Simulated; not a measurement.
# InP/GaAs: short-period superlattices, part 2 of 3

Aim: gap, minibands and decay constants of InP/GaAs superlattices of several periods. The crystals are InP zinc blende(111) and GaAs zinc blende(111), on a common net of side 4.14 Å (-1.8 % and +1.8 % against typed lattice constants near PBE's). Layer spacings come from each crystal relaxed along the normal on that net, and the joins take the mean spacing. The stacks are then relaxed. The first steps treat the bulk crystals alone. r2SCAN has lattice constants of its own, so the true strain differs.

r2SCAN DFT, plane waves, PAW files (the session's first sound run).

So far, gap on path (eV): step 3 (the bulk crystal and its band edges, strain -0.0176, crystal InP zinc …) 1.07; step 5 (the bulk crystal and its band edges, strain 0.0182, crystal GaAs zinc …) 0.389; step 7 (band edges of the superlattice, atomic layers of each crystal 6×6, k-mesh 8×8×2) 0.688.

## (8) Minibands and complex bands along the stacking, atomic layers of each crystal 6×6, k-mesh 8×8×2

This step: r2SCAN DFT, plane waves, PAW files; complex bands by layer matching along the plane's normal.

The whole cell is now the period, so open channels are minibands and Im kz is the decay through the stack.

input.yaml reads:

```yaml
crystal:
  lattice:
    - [4.14, 0.0, 0.0]
    - [-2.07, 3.5853451717, 0.0]
    - [0.0, 0.0, 19.9581503944]
  atoms:
    - { symbol: P, position: [0.0, 0.0, -0.0035169144] }
    - { symbol: In, position: [0.3333333333, 0.6666666667, 0.0401405318] }
    - { symbol: P, position: [0.3333333333, 0.6666666667, 0.1680012541] }
    - { symbol: In, position: [0.6666666667, 0.3333333333, 0.2118603199] }
    - { symbol: P, position: [0.6666666667, 0.3333333333, 0.3397365032] }
    - { symbol: In, position: [0.0, 0.0, 0.3836527241] }
    - { symbol: As, position: [0.0, 0.0, 0.5161601892] }
    - { symbol: Ga, position: [0.3333333333, 0.6666666667, 0.5547578933] }
    - { symbol: As, position: [0.3333333333, 0.6666666667, 0.6778901018] }
    - { symbol: Ga, position: [0.6666666667, 0.3333333333, 0.7164475811] }
    - { symbol: As, position: [0.6666666667, 0.3333333333, 0.8396122747] }
    - { symbol: Ga, position: [0.0, 0.0, 0.8782657228] }
kpoints:
  mp_grid: { grid: [8, 8, 2] }
scf:
  occupations: { method: fixed }
  max_iter: 120
hamiltonian:
  xc: r2scan
output:
  eigenvalues: true
  transmission:
    leads: [[0, 0]]
    kpoints: [[0.0, 0.0], [-0.0208, 0.0104]]
    e_range: [-1.5, 2.19]
    de: 0.05
```

The run is started by

```console
> dft run input.yaml --threads 4 --pin off --max-ram 8192MiB --backend cpu --events-out ev --progress --plain --runs-dir out
```

It took 61 s on 4 threads of Arm Neoverse V1, shared host; peak memory 1.6 GiB; 3.8 min of CPU time.

This step gave:

```yaml
decay_constant_at_the_filling_level_zone_centre: 0.04798 Å⁻¹
decay_constant_at_the_filling_level_slowest_listed_point: 0.048 Å⁻¹
```

Lower lead, k parallel (0, 0); values up to 0.903 1/Å, a degenerate pair printed once or twice; energies at which all values exceed this have no row. Im kz of the slowest decaying states against energy, zero at the highest filled level on the SCF mesh:

```
energy (eV)  decay 1 (Å⁻¹)  decay 2 (Å⁻¹)  decay 3 (Å⁻¹)  decay 4 (Å⁻¹)
     -1.400          0.316              -              -              -
     -1.200              -              -              -              -
     -1.000         0.0221              -              -              -
     -0.800              -              -              -              -
     -0.600              -              -              -              -
     -0.400          0.886              -              -              -
     -0.200         0.0179          0.830              -              -
      0.000        0.00115          0.118          0.771              -
      0.200         0.0426          0.229          0.706              -
      0.400         0.0478          0.288          0.635              -
      0.600         0.0342          0.327          0.552              -
      0.800          0.354          0.443              -              -
      1.000          0.302          0.373              -              -
      1.200         0.0217          0.250          0.387              -
      1.400         0.0617          0.262          0.395              -
      1.600         0.0688          0.242          0.400              -
      1.800          0.144          0.401          0.903              -
      2.000         0.0535          0.105          0.399          0.880
```

Lower lead, k parallel (0, 0). The Re kz of states that move upwards by energy, zero at the highest filled level on the SCF mesh:

```
energy (eV)  channel 1 (Å⁻¹)  channel 2 (Å⁻¹)  channel 3 (Å⁻¹)
     -1.400            0.117                -                -
     -1.200            0.118            0.118            0.152
     -1.000          -0.0530          -0.0530                -
     -0.800           -0.147           0.0984           0.0984
     -0.600           -0.113           -0.107           -0.107
     -0.400          -0.0852          0.00666          0.00666
     -0.200          -0.0551                -                -
      0.000                -                -                -
      0.200                -                -                -
      0.400                -                -                -
      0.600                -                -                -
      0.800           0.0481                -                -
      1.000           0.0603                -                -
      1.200                -                -                -
      1.400                -                -                -
      1.600                -                -                -
      1.800           -0.105                -                -
      2.000                -                -                -
```

Lower lead, k parallel (-0.0208, 0.0104); values up to 0.903 1/Å, a degenerate pair printed once or twice; energies at which all values exceed this have no row. Table of Im kz of the slowest decaying states by energy, zero at the highest filled level on the SCF mesh:

```
energy (eV)  decay 1 (Å⁻¹)  decay 2 (Å⁻¹)  decay 3 (Å⁻¹)  decay 4 (Å⁻¹)
      -1.50          0.365              -              -              -
      -1.35          0.259              -              -              -
      -1.20         0.0068         0.0803              -              -
      -1.05        0.00755         0.0227              -              -
      -0.90        0.00697         0.0158              -              -
      -0.75         0.0113              -              -              -
      -0.60              -              -              -              -
      -0.50              -              -              -              -
      -0.35        0.00405          0.880              -              -
      -0.20         0.0223          0.839              -              -
      -0.05         0.0740          0.795              -              -
       0.00          0.128          0.780              -              -
       0.10         0.0393          0.190          0.749              -
       0.25         0.0529          0.249          0.700              -
       0.40         0.0564          0.289          0.647              -
       0.55         0.0516          0.318          0.589              -
       0.70         0.0328          0.341          0.520              -
       0.85          0.359          0.431              -              -
       1.00         0.0671          0.248          0.373              -
       1.15          0.299          0.383              -              -
       1.25         0.0310          0.228          0.388              -
       1.40         0.0573          0.256          0.394              -
       1.55         0.0686          0.257          0.398              -
       1.70         0.0599          0.218          0.400              -
       1.85          0.116          0.400          0.897              -
       2.00         0.0538         0.0829          0.398          0.880
       2.15         0.0418          0.166          0.394          0.862
```

Lower lead, k parallel (-0.0208, 0.0104). Re kz of states that move upwards against energy, zero at the highest filled level on the SCF mesh:

```
energy (eV)  channel 1 (Å⁻¹)  channel 2 (Å⁻¹)  channel 3 (Å⁻¹)
     -1.400            0.119                -                -
     -1.200                -                -                -
     -1.000          -0.0642                -                -
     -0.800           0.0786                -                -
     -0.600           -0.130           -0.109          -0.0667
     -0.400          -0.0785          -0.0136           0.0452
     -0.200          -0.0404                -                -
      0.000         -0.00661                -                -
      0.200                -                -                -
      0.400                -                -                -
      0.600                -                -                -
      0.800           0.0282                -                -
      1.000                -                -                -
      1.200            0.131                -                -
      1.400                -                -                -
      1.600                -                -                -
      1.800           -0.132                -                -
      2.000                -                -                -
```

At the listed wavevectors the last open channel is at +0.00 eV and the next at +0.70 eV on the grid. At +0.35 eV, the grid energy nearest the filling level (the middle of the gap on the SCF mesh), the slowest state at the listed wavevectors decays with κ = 0.048 Å⁻¹, its amplitude falling by e over 21 Å.

## (9) Relaxing the interfaces, stack InP 6 / GaAs 2, atomic layers of each crystal 6×2

This step: r2SCAN DFT, plane waves, PAW files.

System of this step: InP (6) / GaAs (2). The cell holds 8 atoms: 3 P, 3 In, 1 As and 1 Ga. Its edges and angles: a = 4.140 Å, b = 4.140 Å, c = 13.717 Å, α = 98.7°, β = 81.3°, γ = 120.0°. Regions: 0: InP, 6 atoms (3 P and 3 In); 1: GaAs, 2 atoms (1 As and 1 Ga). The structure's axis is c.

input.yaml reads:

```yaml
crystal:
  lattice:
    - [4.14, 0.0, 0.0]
    - [-2.07, 3.5853451717, 0.0]
    - [2.07, -1.1951150572, 13.5071646121]
  atoms:
    - { symbol: P, position: [0.0, 0.0, 0.0] }
    - { symbol: In, position: [0.3117963691, 0.6882036309, 0.0646108926] }
    - { symbol: P, position: [0.2487554073, 0.7512445927, 0.253733778] }
    - { symbol: In, position: [0.5605517765, 0.4394482235, 0.3183446706] }
    - { symbol: P, position: [0.4975108147, 0.5024891853, 0.507467556] }
    - { symbol: In, position: [-0.1906928162, 0.1906928162, 0.5720784486] }
    - { symbol: As, position: [-0.2525213938, 0.2525213938, 0.7575641814] }
    - { symbol: Ga, position: [0.0618285776, 0.9381714224, 0.8145142672] }
kpoints:
  mp_grid: { grid: [8, 8, 2] }
scf:
  occupations: { method: fixed }
  max_iter: 120
hamiltonian:
  xc: r2scan
output:
  eigenvalues: false
  forces: true
relax:
  f_tol: 0.02
  max_steps: 40
```

Run time: 79 s. Hardware: 4 threads; peak memory 1.1 GiB.

Relaxation path:

```
step  energy less that of the first step (eV)  largest force component (eV/Å)
   1                                   0.0000                          1.1843
   2                                  -0.1316                          0.3909
   3                                  -0.1464                          0.0979
   4                                  -0.1474                          0.0062
   5                                  -0.1474                          0.0062
```

The atoms that moved most (Å):

```
atom     dx     dy      dz  length
 Ga8  0.000  0.000   0.111   0.111
 As7  0.000  0.000   0.106   0.106
  P3  0.000  0.000  -0.039   0.039
  P5  0.000  0.000  -0.037   0.037
 In2  0.000  0.000  -0.036   0.036
 In4  0.000  0.000  -0.036   0.036
  P1  0.000  0.000  -0.035   0.035
 In6  0.000  0.000  -0.033   0.033
```

Numbers from this step:

```yaml
free_energy: -27770.9435 eV
fermi_energy: 6.811 eV
```

The largest force component on a free atom ends at 0.0062 eV/Å.

## (10) Band edges of the superlattice, atomic layers of each crystal 6×2, k-mesh 8×8×2

Another period, with its own band edges.

input.yaml reads:

```yaml
crystal:
  lattice:
    - [4.14, 0.0, 0.0]
    - [-2.07, 3.5853451717, 0.0]
    - [2.07, -1.1951150572, 13.5071646121]
  atoms:
    - { symbol: P, position: [0.0008667487, -0.0008667487, -0.0025900008] }
    - { symbol: In, position: [0.3126985028, 0.6873014972, 0.0619121275] }
    - { symbol: P, position: [0.249715411, 0.750284589, 0.2508800459] }
    - { symbol: In, position: [0.5614434034, 0.4385565966, 0.3156935824] }
    - { symbol: P, position: [0.498427437, 0.501572563, 0.5047115795] }
    - { symbol: In, position: [-0.1898728291, 0.1898728291, 0.5696111052] }
    - { symbol: As, position: [-0.255139431, 0.255139431, 0.7653930897] }
    - { symbol: Ga, position: [0.0590894925, 0.9409105075, 0.8227022648] }
kpoints:
  mp_grid: { grid: [8, 8, 2] }
  band_path: { path: [VBM, CBM], npoints: 24 }
scf:
  occupations: { method: fixed }
  max_iter: 120
hamiltonian:
  xc: r2scan
output:
  eigenvalues: true
  write_potential: true
  write_density: true
  volumetric_format: npy
```

It took 98 s on 4 threads; peak memory 1.2 GiB; 6.4 min of CPU time.

Numbers from this step:

| Item | Value |
| --- | --- |
| gap on the k-mesh | 0.8070 eV |
| gap on path | 0.8070 eV, by band count; negative where bands overlap |
| edge places on path | 0, 0 1/A along the path |

Levels at VBM (eV): -6.03, -3.79, -3.49, -1.07, -1.07, -0.66, -0.66, -0.53, -0.53, -0.04, 0.00, 0.00, 0.81, 1.53, 2.04, 2.23, 4.29, 4.30, 4.30, 4.94, 4.94.

The searched edges give 0.807 eV, as on the mesh.

For the gap on path, step 7 gave 0.688 eV; this run, with 8 atoms and atomic layers of each crystal 6×2, gives 0.807 eV.

## (11) Minibands and complex bands along the stacking, atomic layers of each crystal 6×2

This step: r2SCAN DFT, plane waves, PAW files; complex bands by layer matching along the plane's normal.

input.yaml: that of step 10 with these lines changed.

```diff
@@ -16,3 +16,2 @@
   mp_grid: { grid: [8, 8, 2] }
-  band_path: { path: [VBM, CBM], npoints: 24 }
 scf:
@@ -24,4 +23,6 @@
   eigenvalues: true
-  write_potential: true
-  write_density: true
-  volumetric_format: npy
+  transmission:
+    leads: [[0, 0]]
+    kpoints: [[0.0, 0.0], [0.5, 0.0]]
+    e_range: [-1.5, 2.31]
+    de: 0.05
```

The job ended after 43 s (4 threads; peak memory 1.3 GiB; 2.8 min of CPU time).

Numbers from this step:

```
decay constant at the filling level, zone centre          : 0.0592 Å⁻¹
decay constant at the filling level, slowest listed point : 0.0592 Å⁻¹
```

Lower lead, k parallel (0, 0); values up to 1.334 1/Å, a degenerate pair printed once or twice; energies at which all values exceed this have no row. The Im kz of the slowest decaying states by energy, zero at the highest filled level on the SCF mesh:

```
energy (eV)  decay 1 (Å⁻¹)  decay 2 (Å⁻¹)  decay 3 (Å⁻¹)  decay 4 (Å⁻¹)
      -1.50         0.0106          0.438          0.438           1.22
      -1.35          0.360           1.20           1.23              -
      -1.20          0.253           1.17           1.21              -
      -1.05           1.14           1.20           1.20              -
      -0.90         0.0683         0.0683           1.11           1.19
      -0.75           1.08           1.17              -              -
      -0.60         0.0389         0.0390           1.04           1.16
      -0.45           1.01           1.15              -              -
      -0.30          0.968           1.13              -              -
      -0.15          0.929           1.12           1.12              -
       0.00        0.00387        0.00469         0.0249          0.887
       0.15         0.0478          0.184          0.184          0.844
       0.30         0.0572          0.249          0.249          0.799
       0.50         0.0581          0.304          0.735           1.06
       0.65         0.0487          0.334          0.682           1.05
       0.80         0.0119          0.356          0.625           1.03
       0.95          0.374          0.374          0.560           1.02
       1.10          0.387          0.481           1.00              -
       1.25         0.0916          0.364          0.398          0.398
       1.40          0.141          0.293          0.405          0.971
       1.55          0.320          0.411          0.955          0.955
       1.70          0.292          0.414          0.938           1.27
       1.85          0.226          0.415          0.921          0.921
       2.00          0.414          0.904          0.904           1.23
       2.15          0.125          0.412          0.886          0.886
       2.30          0.121          0.408          0.868          0.868
```

Lower lead, k parallel (0, 0). The Re kz of states that move upwards by energy, zero at the highest filled level on the SCF mesh:

```
energy (eV)  channel 1 (Å⁻¹)  channel 2 (Å⁻¹)  channel 3 (Å⁻¹)
      -1.50                -                -                -
      -1.35           -0.206                -                -
      -1.25           -0.193                -                -
      -1.10           -0.174                -                -
      -1.00           -0.161                -                -
      -0.85           -0.208           -0.207           -0.143
      -0.70           -0.124          -0.0548          -0.0548
      -0.60           -0.111                -                -
      -0.45          -0.0902           0.0777           0.0777
      -0.30          -0.0680            0.173            0.173
      -0.20          -0.0510                -                -
      -0.05           -0.114           -0.114         -0.00903
       0.00                -                -                -
       0.05                -                -                -
       0.20                -                -                -
       0.35                -                -                -
       0.45                -                -                -
       0.60                -                -                -
       0.75                -                -                -
       0.85           0.0313                -                -
       1.00           0.0792                -                -
       1.10            0.116                -                -
       1.25                -                -                -
       1.40                -                -                -
       1.50                -                -                -
       1.65            0.103                -                -
       1.80            0.153                -                -
       1.90            0.186                -                -
       2.05                -                -                -
       2.15           -0.198                -                -
       2.30                -                -                -
```

Lower lead, k parallel (0.5, 0); values up to 1.334 1/Å, a degenerate pair printed once or twice; energies at which all values exceed this have no row. Im kz of the slowest decaying states against energy, zero at the highest filled level on the SCF mesh:

```
energy (eV)  decay 1 (Å⁻¹)  decay 2 (Å⁻¹)  decay 3 (Å⁻¹)  decay 4 (Å⁻¹)
      -1.50          0.245          0.994              -              -
      -1.35          0.255          0.972              -              -
      -1.20          0.262          0.950              -              -
      -1.05          0.268          0.928              -              -
      -0.90         0.0700          0.134          0.272          0.905
      -0.75          0.101          0.203          0.275          0.882
      -0.60          0.121          0.248          0.276          0.859
      -0.45          0.135          0.276          0.282          0.835
      -0.30          0.146          0.276          0.308          0.810
      -0.15          0.153          0.274          0.330          0.785
       0.00          0.158          0.271          0.348          0.759
       0.15          0.161          0.267          0.363          0.733
       0.30          0.162          0.262          0.375          0.705
       0.50          0.160          0.254          0.389          0.667
       0.65          0.156          0.246          0.396          0.636
       0.80          0.150          0.238          0.403          0.604
       0.95          0.141          0.228          0.407          0.571
       1.10          0.129          0.216          0.411          0.535
       1.25          0.114          0.202          0.414          0.496
       1.40         0.0914          0.186          0.415          0.454
       1.55         0.0538          0.167          0.407          0.415
       1.70          0.142          0.354          0.415              -
       1.85          0.105          0.291          0.413              -
       2.00          0.215          0.410              -              -
       2.15         0.0827          0.133          0.407              -
       2.30         0.0276         0.0872          0.403              -
```

At the listed wavevectors the last open channel is at -0.05 eV and the next at +0.85 eV on the grid. At +0.40 eV, the grid energy nearest the filling level (the middle of the gap on the SCF mesh), the slowest state at the listed wavevectors decays with κ = 0.0592 Å⁻¹, its amplitude falling by e over 17 Å.

[end of part 2 of 3]

[Logs are printed without paths, hosts, clocks, repeated set-up lines and the standing remarks that a program may print on its own settings, such as how far it seeks lower states.]

[Hosts, paths, dates, database ids (printed as entryN), source tags and the programs' standing remarks are cut or masked in the printed files.]
